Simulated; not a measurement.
# Simulated STM of W(100)-(3x1)-O, bridge site, part 2 of 3

Aim: Tersoff-Hamann images and vacuum spectra of W(100)-(3x1)-O, bridge site.

Plane-wave DFT, PBE, built-in PAW (the session's first sound run).

So far, work function, upper face (eV): step 2 (relaxing the slab) 4.56.

**3. Band densities for the images**

This step: plane-wave DFT, PBE, built-in PAW; Tersoff-Hamann images.

In the Tersoff-Hamann model the current follows the density of the states between the Fermi level and the bias, at the tip's place. That density is a faint tail, so the mesh is dense, empty bands are added and converged tightly, and narrow windows give the spectrum.

Contents of input.yaml:

```yaml
crystal:
  lattice:
    - [9.48, 0.0, 0.0]
    - [0.0, 3.16, 0.0]
    - [0.0, 0.0, 25.0258534521]
  atoms:
    - { symbol: W, position: [1.7e-09, 0.0, 0.3396487563] }
    - { symbol: W, position: [0.3333333317, 0.0, 0.3396487563] }
    - { symbol: W, position: [0.6666666667, 0.0, 0.3396487563] }
    - { symbol: W, position: [0.1666666667, 0.5, 0.4027834663] }
    - { symbol: W, position: [0.5000000017, 0.5, 0.4027834663] }
    - { symbol: W, position: [0.8333333317, 0.5, 0.4027834663] }
    - { symbol: W, position: [-0.0022311766, 0.0, 0.4657677263] }
    - { symbol: W, position: [0.33556451, 0.0, 0.4657677263] }
    - { symbol: W, position: [0.6666666667, 0.0, 0.4662047885] }
    - { symbol: W, position: [0.1666666667, 0.5, 0.5279675639] }
    - { symbol: W, position: [0.4999426671, 0.5, 0.5321857664] }
    - { symbol: W, position: [0.8333906663, 0.5, 0.5321857664] }
    - { symbol: W, position: [0.0155234212, 0.0, 0.592543767] }
    - { symbol: W, position: [0.3178099121, 0.0, 0.592543767] }
    - { symbol: W, position: [0.6666666667, 0.0, 0.5882285788] }
    - { symbol: O, position: [0.1666666667, 0.0, 0.644535767] }
kpoints:
  mp_grid: { grid: [8, 20, 1] }
hamiltonian:
  xc: pbe
scf:
  occupations: { method: fermi_dirac, width: 0.05 }
  convergence: { dr2_threshold: 1.0e-09 }
  n_extra_bands: 31
efield:
  axis: 3
  dipole_correction: true
  ramp_position: 0.97
  ramp_width: 0.06
output:
  band_densities:
    - { e_range: [-0.3, 0] }
    - { e_range: [-1.0, 0] }
    - { e_range: [-2.0, 0] }
    - { e_range: [0, 0.3] }
    - { e_range: [0, 1.0] }
    - { e_range: [0, 2.0] }
    - { e_range: [-2.0, -1.8] }
    - { e_range: [-1.8, -1.6] }
    - { e_range: [-1.6, -1.4] }
    - { e_range: [-1.4, -1.2] }
    - { e_range: [-1.2, -1.0] }
    - { e_range: [-1.0, -0.8] }
    - { e_range: [-0.8, -0.6] }
    - { e_range: [-0.6, -0.4] }
    - { e_range: [-0.4, -0.2] }
    - { e_range: [-0.2, 0.0] }
    - { e_range: [0.0, 0.2] }
    - { e_range: [0.2, 0.4] }
    - { e_range: [0.4, 0.6] }
    - { e_range: [0.6, 0.8] }
    - { e_range: [0.8, 1.0] }
    - { e_range: [1.0, 1.2] }
    - { e_range: [1.2, 1.4] }
    - { e_range: [1.4, 1.6] }
    - { e_range: [1.6, 1.8] }
    - { e_range: [1.8, 2.0] }
  band_residual_tolerance: 0.0001
  dos: { projected: true, e_range: [-5, 4] }
  write_potential: true
  write_density: true
  volumetric_format: npy
```

Launch:

```
$ dft run input.yaml --threads 4 --pin off --max-ram 6144MiB --backend cpu --events-out ev --progress --plain --runs-dir out
```

Numbers of over 12 decimals in the logs are rounded to 6 here.

The program printed:

```text
[...]
Crystal: 16 atoms, lattice volume = 749.694 Å³
Basis set: ecut = 420 eV, 14703 PW (Γ)
Bands: 139, of which v1, the nominal top of the filled ones, is band 108 counted from 1 (107 counted from 0)
Symmetry: 4 space group operations
[...]
k-points: 55 of 160
[...]
SCF iter   1: F=—  HF=-156326.340646 eV  |F-HF|=—  |Δ(HF+E_count)|=         —  Δρ=6.92e-3  dr2=2.01e0  ethr=1.77e-3  p=-0.070 e·Å  D=-1.70e-2 V/Å  ΔV_dip=0.42 eV  dr2_dipole=4.63e-1  V_vac-E_F(+/−)=4.77/4.35 eV  ⟨swp⟩=9.7  Hψ=36825  notcnv=0  defer=332
[...]
SCF iter  12: F=-156326.236812 eV  HF=-156326.236812 eV  |F-HF|=1.75e-10  |Δ(HF+E_count)|=  4.95e-10  Δρ=7.93e-8  dr2=1.34e-10  ethr=1.00e-12  p=-0.047 e·Å  D=-1.14e-2 V/Å  ΔV_dip=0.29 eV  dr2_dipole=4.39e-12  V_vac-E_F(+/−)=4.54/4.25 eV  ⟨swp⟩=18.3  Hψ=28994  notcnv=0
SCF 1 converged in 12 iterations: F = -156326.236812 eV  dr2 = 1.34e-10
[...]
NSCF: frozen V_eff on 20 k-points
efield: sawtooth ramp at fractional position 0.9700 (kept from the solve that this one continues, or follows in the run), width 0.0600; the density the first Hamiltonian is built on has a dipole p = -0.047 e·Å; the dipole correction subtracts the counter field D = -1.14e-2 V/Å, which shifts the + side's vacuum level by +0.29 eV against the − side's; the planar-averaged density in the ramp window peaks in size at 1.5e-6 e/Å³
WARN: The input density's exchange-correlation potential varies sharply where the density is thin. Do not read a vacuum level from v_tot or v_xc, or from such a field of the output density. On a cell that repeats whose density bears no net charge and no dipole along the vacuum's axis use v_es (v_loc + v_h of the components); under efield.dipole_correction with no amplitude use v_es + v_field, which holds any external [...]
SCF converged after 12 iterations
Free energy (F): -156326.236812 eV
[...]
Internal energy: -156326.096010 eV  (E = F + TS)
E sigma→0 (E₀):  -156326.166411 eV
Entropy (-TS):   -0.140802 eV (-8.800 meV/atom)
Fermi energy:    4.364512 eV
Dipole field:    D = -0.011398 V/Å  (p = -0.047224 e·Å, saw-weighted, corrected)
Work function:   Φ+ = 4.5359 eV   Φ− = 4.2507 eV
[...]
--- Band table (eV; the first three rows and the last of 55) ---
  k-point 0: bands = [... 104 lower, 3.8111, 3.8136, 4.0637, 4.1090, 4.4588, 4.4744, 4.5531, 4.5593, ... 27 higher]
  k-point 1: bands = [... 104 lower, 3.8035, 3.8811, 4.0447, 4.1521, 4.2318, 4.3808, 4.6031, 4.6076, ... 27 higher]
  k-point 2: bands = [... 104 lower, 3.8181, 3.9121, 4.0453, 4.0539, 4.2973, 4.3282, 4.3856, 4.5109, ... 27 higher]
  k-point 54: bands = [... 104 lower, 4.1665, 4.4800, 4.5711, 4.6723, 4.7405, 4.7971, 5.4459, 5.6630, ... 27 higher]
--- Band densities, each state counted as filled ---
  window                                       electrons  max residual (eV)  cut levels
  e_range: [-0.3, 0]                            4.650000             3.8e-6           0
  e_range: [-1, 0]                             13.587500             3.8e-6           0
  e_range: [-2, 0]                             29.562500             3.8e-6           0
  e_range: [0, 0.3]                             4.675000             2.0e-5           0
  e_range: [0, 1]                              13.887500             4.5e-5           0
  e_range: [0, 2]                              32.800000             5.0e-5           0
  e_range: [-2, -1.8]                           3.425000             2.3e-6           0
  e_range: [-1.8, -1.6]                         3.325000             2.3e-6           0
  e_range: [-1.6, -1.4]                         3.450000             2.4e-6           0
  e_range: [-1.4, -1.2]                         3.050000             2.3e-6           0
  e_range: [-1.2, -1]                           2.725000             2.3e-6           0
  e_range: [-1, -0.8]                           1.925000             2.5e-6           0
  e_range: [-0.8, -0.6]                         2.075000             2.5e-6           0
  e_range: [-0.6, -0.4]                         3.212500             2.4e-6           0
  e_range: [-0.4, -0.2]                         3.037500             2.5e-6           0
  e_range: [-0.2, 0]                            3.337500             3.8e-6           0
  e_range: [0, 0.2]                             3.250000             1.8e-5           0
  e_range: [0.2, 0.4]                           3.150000             2.0e-5           0
  e_range: [0.4, 0.6]                           2.287500             4.2e-5           0
  e_range: [0.6, 0.8]                           2.137500             4.2e-5           0
  e_range: [0.8, 1]                             3.062500             4.5e-5           0
  e_range: [1, 1.2]                             2.750000             4.4e-5           0
  e_range: [1.2, 1.4]                           4.012500             5.0e-5           0
  e_range: [1.4, 1.6]                           4.600000             3.3e-5           0
  e_range: [1.6, 1.8]                           4.012500             3.0e-5           0
  e_range: [1.8, 2]                             3.537500             3.1e-5           0
```

The job ended after 5.8 min (4 threads of Arm Neoverse V2, shared host; peak memory 4.7 GiB).

In the SCF lines HF is the Harris–Foulkes energy and dr2 the Hartree energy of the density residual, in eV; the loop may stop once dr2 is under the threshold and the program's other checks hold. Hψ counts applications of the Hamiltonian.

Numbers from this step:

```
energy at zero smearing        : -156326.1664 eV
work function, upper face      : 4.536 eV
dipole along the normal        : -0.04722 e·Å
decay constant at -0.3 V       : 1.182 Å⁻¹
decay constant at -1 V         : 1.193 Å⁻¹
decay constant at -2 V         : 1.217 Å⁻¹
decay constant at +0.3 V       : 1.130 Å⁻¹
decay constant at +1 V         : 1.099 Å⁻¹
decay constant at +2 V         : 1.055 Å⁻¹
step between the vacuum levels : 0.2853 eV
```

Tip height over the top atom over a1 and a2. Constant current at the density 5.830e-06 e/Å^3, sample bias +0.3 V.

Ten even steps from '0' (2.46 Å) to '9' (3.82 Å):
```
5321123567899999998775
5321123567899999998775
5321123567899999998765
5321123567899999998765
5321113567899999998765
5311113467899999998765
5310013467899999998765
5310013467899999998765
4310013467899999998765
4310012467899999998765
4310012467889999998765
4310002467889999998765
4310012467889999998765
4310012467899999998765
4310013467899999998765
5310013467899999998765
5310013467899999998765
5311113467899999998765
5321113567899999998765
5321123567899999998765
5321123567899999998765
5321123567899999998775
5321123567899999998775
5321123567899999998775
```
Columns: a1 from 0 to 0.984; rows upwards: a2 from 0 to 0.958.

Tip height over the top atom over a1 and a2. Constant current at the density 4.713e-05 e/Å^3, sample bias +2 V.

Values in Å, 12 rows by 16 columns, each cell a mean:
```
3.20 2.95 2.82 2.82 2.96 3.24 3.45 3.59 3.71 3.78 3.82 3.80 3.75 3.64 3.52 3.35
3.19 2.93 2.79 2.80 2.95 3.24 3.45 3.58 3.71 3.78 3.81 3.80 3.74 3.64 3.51 3.34
3.18 2.91 2.75 2.76 2.93 3.22 3.43 3.57 3.70 3.77 3.80 3.79 3.73 3.63 3.50 3.33
3.16 2.89 2.69 2.70 2.91 3.21 3.42 3.56 3.68 3.76 3.79 3.78 3.72 3.61 3.48 3.32
3.15 2.87 2.64 2.65 2.89 3.20 3.41 3.55 3.67 3.75 3.78 3.77 3.71 3.60 3.47 3.31
3.15 2.86 2.61 2.62 2.88 3.20 3.40 3.54 3.67 3.74 3.78 3.76 3.70 3.60 3.47 3.30
3.15 2.86 2.62 2.63 2.88 3.20 3.41 3.54 3.67 3.74 3.78 3.76 3.70 3.60 3.47 3.30
3.16 2.88 2.67 2.68 2.90 3.21 3.41 3.55 3.68 3.75 3.79 3.77 3.71 3.61 3.48 3.31
3.17 2.90 2.72 2.73 2.92 3.22 3.43 3.56 3.69 3.76 3.80 3.78 3.72 3.62 3.49 3.33
3.18 2.92 2.77 2.78 2.94 3.23 3.44 3.58 3.70 3.77 3.81 3.79 3.73 3.63 3.50 3.34
3.19 2.94 2.81 2.81 2.96 3.24 3.45 3.59 3.71 3.78 3.82 3.80 3.74 3.64 3.51 3.35
3.20 2.95 2.82 2.83 2.96 3.24 3.45 3.59 3.71 3.78 3.82 3.80 3.75 3.65 3.52 3.35
```
Columns: a1 from 0 to 0.984; rows upwards: a2 from 0 to 0.958.

Tip height over the top atom over a1 and a2. Constant current at the density 2.939e-06 e/Å^3, sample bias -0.3 V.

Values in Å, 12 rows by 16 columns, each cell a mean:
```
3.31 3.15 3.03 3.03 3.15 3.34 3.48 3.58 3.66 3.69 3.71 3.70 3.67 3.62 3.53 3.41
3.30 3.14 3.02 3.03 3.15 3.33 3.48 3.58 3.66 3.69 3.71 3.70 3.68 3.61 3.53 3.41
3.30 3.13 3.01 3.01 3.14 3.33 3.48 3.58 3.66 3.70 3.71 3.71 3.68 3.61 3.52 3.40
3.29 3.12 2.99 3.00 3.13 3.32 3.47 3.57 3.66 3.70 3.72 3.71 3.68 3.61 3.52 3.39
3.28 3.11 2.98 2.99 3.12 3.31 3.47 3.57 3.66 3.70 3.72 3.71 3.68 3.61 3.51 3.39
3.28 3.11 2.97 2.98 3.12 3.31 3.46 3.57 3.66 3.70 3.72 3.71 3.68 3.61 3.51 3.39
3.28 3.11 2.97 2.98 3.12 3.31 3.46 3.57 3.66 3.70 3.72 3.71 3.68 3.61 3.51 3.39
3.29 3.11 2.98 2.99 3.12 3.32 3.47 3.57 3.66 3.70 3.72 3.71 3.68 3.61 3.52 3.39
3.29 3.12 3.00 3.01 3.13 3.32 3.47 3.57 3.66 3.70 3.72 3.71 3.68 3.61 3.52 3.40
3.30 3.14 3.01 3.02 3.14 3.33 3.48 3.58 3.66 3.70 3.71 3.70 3.68 3.61 3.52 3.40
3.31 3.14 3.02 3.03 3.15 3.34 3.48 3.58 3.66 3.69 3.71 3.70 3.67 3.62 3.53 3.41
3.31 3.15 3.03 3.04 3.16 3.34 3.48 3.58 3.66 3.69 3.71 3.70 3.67 3.62 3.53 3.41
```
Columns: a1 from 0 to 0.984; rows upwards: a2 from 0 to 0.958.

Tip height over the top atom over a1 and a2. Constant current at the density 7.556e-06 e/Å^3, sample bias -2 V.

Ten even steps from '_' (3.00 Å) to '@' (3.69 Å):
```
++--::::::::--++**##%%@@@@@@@@@@@@@@@@%%##**
++--::....::--++**##%%@@@@@@@@@@@@@@@@%%##**
++--::....::--++**##%%@@@@@@@@@@@@@@@@%%##++
++--::....::--++**##%%@@@@@@@@@@@@@@@@%%##++
++--::....::--++**##%%@@@@@@@@@@@@@@@@%%##++
++--::......--++**##%%@@@@@@@@@@@@@@@@%%##++
++--..____..--++**##%%@@@@@@@@@@@@@@@@%%##++
++--..____..--++**##%%@@@@@@@@@@@@@@@@%%##++
++--..____..--++**##%%@@@@@@@@@@@@@@@@%%##++
++--..____..--==**##%%@@@@@@@@@@@@@@%%%%##++
++--..____..--==**##%%@@@@@@@@@@@@@@%%%%##++
++--..____..--==**##%%@@@@@@@@@@@@@@%%%%##++
++--..____..--==**##%%@@@@@@@@@@@@@@%%%%##++
++--..____..--==**##%%@@@@@@@@@@@@@@%%%%##++
++--..____..--++**##%%@@@@@@@@@@@@@@@@%%##++
++--..____..--++**##%%@@@@@@@@@@@@@@@@%%##++
++--..____..--++**##%%@@@@@@@@@@@@@@@@%%##++
++--::......--++**##%%@@@@@@@@@@@@@@@@%%##++
++--::....::--++**##%%@@@@@@@@@@@@@@@@%%##++
++--::....::--++**##%%@@@@@@@@@@@@@@@@%%##++
++--::....::--++**##%%@@@@@@@@@@@@@@@@%%##++
++--::....::--++**##%%@@@@@@@@@@@@@@@@%%##**
++--::::::::--++**##%%@@@@@@@@@@@@@@@@%%##**
++--::::::::--++**##%%@@@@@@@@@@@@@@@@%%##**
```
Columns: a1 from 0 to 0.984; rows upwards: a2 from 0 to 0.958.

Density over a1 and a2. Constant height 3.5 Å over the top atom, sample bias +1 V.

Ten even steps from '_' (0.18 × 1e-5 e/Å³) to '@' (4.15 × 1e-5 e/Å³):
```
....__________..::==++**%%@@@@@@%%##**==--::
....__________..::==++**%%@@@@@@%%##**==--::
..____________..::==++**%%@@@@@@%%##**==--::
..____________..::==++**%%@@@@@@%%##**==--::
..____________..::--++**%%@@@@@@%%##**==--::
..____________..::--++**%%@@@@@@%%##**==--::
..____________..::--++**%%@@@@@@%%##++==--::
..____________..::--++**%%@@@@@@%%##++==--::
..____________..::--++**%%@@@@@@%%##++==--::
..____________..::--++**%%@@@@@@%%##++==--..
..____________..::--++**%%@@@@@@%%##++==--..
..____________..::--++**%%@@@@@@%%##++==--..
..____________..::--++**%%@@@@@@%%##++==--..
..____________..::--++**%%@@@@@@%%##++==--..
..____________..::--++**%%@@@@@@%%##++==--::
..____________..::--++**%%@@@@@@%%##++==--::
..____________..::--++**%%@@@@@@%%##++==--::
..____________..::--++**%%@@@@@@%%##**==--::
..____________..::--++**%%@@@@@@%%##**==--::
..____________..::==++**%%@@@@@@%%##**==--::
..____________..::==++**%%@@@@@@%%##**==--::
....__________..::==++**%%@@@@@@%%##**==--::
....__________..::==++**%%@@@@@@%%##**==--::
....__________..::==++**%%@@@@@@%%##**==--::
```
Columns: a1 from 0 to 0.984; rows upwards: a2 from 0 to 0.958.

The local density of states 4 A over the top atom by energy, zero at the Fermi level; values in e/(Å³ eV):

| energy (eV) | mean over the cell | over O (atom 16) | over W (atom 13) |
| --- | --- | --- | --- |
| -1.90 | 1.5e-7 | 1.7e-7 | 1.2e-7 |
| -1.70 | 3.0e-7 | 2.1e-7 | 2.0e-7 |
| -1.50 | 4.1e-7 | 3.3e-7 | 3.1e-7 |
| -1.30 | 2.9e-7 | 2.3e-7 | 2.4e-7 |
| -1.10 | 3.7e-7 | 2.9e-7 | 3.4e-7 |
| -0.90 | 4.7e-7 | 1.7e-7 | 4.0e-7 |
| -0.70 | 2.1e-6 | 1.0e-7 | 1.3e-6 |
| -0.50 | 1.4e-6 | 3.8e-7 | 1.2e-6 |
| -0.30 | 2.8e-6 | 5.1e-7 | 1.8e-6 |
| -0.10 | 2.9e-6 | 9.5e-7 | 2.1e-6 |
| 0.10 | 6.3e-6 | 6.7e-7 | 3.0e-6 |
| 0.30 | 7.3e-6 | 1.2e-6 | 3.5e-6 |
| 0.50 | 6.1e-6 | 6.5e-7 | 2.9e-6 |
| 0.70 | 3.6e-6 | 6.2e-7 | 2.2e-6 |
| 0.90 | 8.6e-6 | 1.1e-6 | 3.7e-6 |
| 1.10 | 1.1e-5 | 1.1e-6 | 3.7e-6 |
| 1.30 | 1.1e-5 | 2.2e-6 | 5.5e-6 |
| 1.50 | 1.2e-5 | 3.1e-6 | 8.3e-6 |
| 1.70 | 7.3e-6 | 2.6e-6 | 6.5e-6 |
| 1.90 | 9.5e-6 | 4.4e-6 | 9.8e-6 |

States from -0.3 to 0 eV. Planar mean of the window's density against height over the top atom:

| height over the top atom (Å) | planar mean of the window's density (e/Å³) |
| --- | --- |
| 1.50 | 3.0e-4 |
| 1.75 | 1.7e-4 |
| 2.00 | 9.5e-5 |
| 2.25 | 5.4e-5 |
| 2.50 | 3.0e-5 |
| 2.75 | 1.7e-5 |
| 3.00 | 9.5e-6 |
| 3.25 | 5.3e-6 |
| 3.50 | 2.9e-6 |
| 3.75 | 1.6e-6 |
| 4.00 | 9.0e-7 |
| 4.25 | 5.0e-7 |
| 4.50 | 2.8e-7 |
| 4.75 | 1.5e-7 |
| 5.00 | 8.4e-8 |
| 5.25 | 4.7e-8 |
| 5.50 | 2.6e-8 |
| 5.75 | 1.5e-8 |
| 6.00 | 8.2e-9 |
| 6.25 | 4.6e-9 |
| 6.50 | 2.7e-9 |
| 6.75 | 1.6e-9 |
| 7.00 | 1.0e-9 |

Projected DOS per atom over height of the atomic layer and energy from the Fermi level. Layers: W3 W3 W3 W3 W3 O from below.

Values in states/eV, 22 rows by 6 columns, each cell a mean:
```
0.71 1.07 1.32 1.10 0.82 0.09
0.60 0.95 1.25 1.19 0.94 0.12
0.88 1.13 1.26 1.30 1.08 0.14
1.75 1.27 1.15 1.08 1.11 0.26
1.67 0.97 1.12 0.89 1.30 0.32
1.49 0.63 0.93 0.49 1.05 0.18
1.10 0.45 0.62 0.44 0.83 0.14
1.61 0.43 0.60 0.39 1.61 0.31
2.05 0.37 0.53 0.39 1.68 0.22
2.19 0.66 0.44 0.58 1.17 0.13
1.05 0.55 0.28 0.55 0.64 0.11
1.05 0.77 0.69 0.83 1.09 0.27
1.24 0.91 1.09 1.00 1.21 0.30
1.26 0.93 1.21 1.02 1.04 0.29
1.54 1.24 1.38 1.22 1.30 0.26
1.07 1.39 1.14 1.26 0.91 0.16
1.05 1.80 1.38 1.70 0.90 0.19
0.41 0.78 0.67 0.86 0.55 0.19
0.60 1.08 0.91 1.43 1.02 0.59
1.29 1.43 1.18 1.09 0.95 0.93
0.57 0.72 0.81 0.65 0.58 0.80
0.32 0.80 1.15 0.82 0.39 0.76
```
Columns: height of the atomic layer (Å) from 8.5 to 16.1 (not evenly spaced); rows upwards: energy from the Fermi level (eV) from -4.97 to 2.94.

Band density in the ca plane at fractional y = 0.000, with atoms of W and O within 0.2 Å of it.

Ten steps, logarithmic in the rise over the least value, from '0' (0.000 Å⁻³) to '9' (0.087 Å⁻³), each cell a mean:
```
78999853356667644457898753210000000000000000
78999752235555544456788753210000000000000000
67776532234444433445677653210000000000000000
67765333334444333335666543210000000000000000
67765433334443322245676643210000000000000000
67887642234444312468887653210000000000000000
78999842345565423589998753210000000000000000
67899743356666533689988653210000000000000000
68999852346666533689998653210000000000000000
78888742234554322579998653210000000000000000
67776532234443322356777653210000000000000000
67765333334443332235666543210000000000000000
67765432334444333335676643210000000000000000
68887642234555444445787653210000000000000000
78999853246666544456898753210000000000000000
68999853357667644467888753210000000000000000
78999853357667533579887532100000000000000000
78999743245555433579986322100000000000000000
77876532234444333457753454210000000000000000
67765432233444333223423787410000000000000000
67776432234444333345533676310000000000000000
78888642234554433478874333200000000000000000
78999853356666433589987432100000000000000000
78999853367667643568887643110000000000000000
```
Columns run along c (16.0 Å, from fractional 0.30 to 0.94 of the cell), rows up along a (9.5 Å). Atoms in or near the plane, at fractional coordinates: W at (0.34, 0.00), W at (0.34, 0.33), W at (0.34, 0.67), W at (0.47, 0.00), W at (0.47, 0.34), W at (0.47, 0.67), W at (0.59, 0.02), W at (0.59, 0.32), W at (0.59, 0.67), O at (0.64, 0.17).

[end of part 2 of 3]

[Logs are printed without paths, hosts, clocks, repeated set-up lines and the standing remarks that a program may print on its own settings, such as how far it seeks lower states.]

[Hosts, paths, dates, database ids (printed as entryN), source tags and the programs' standing remarks are cut or masked in the printed files.]
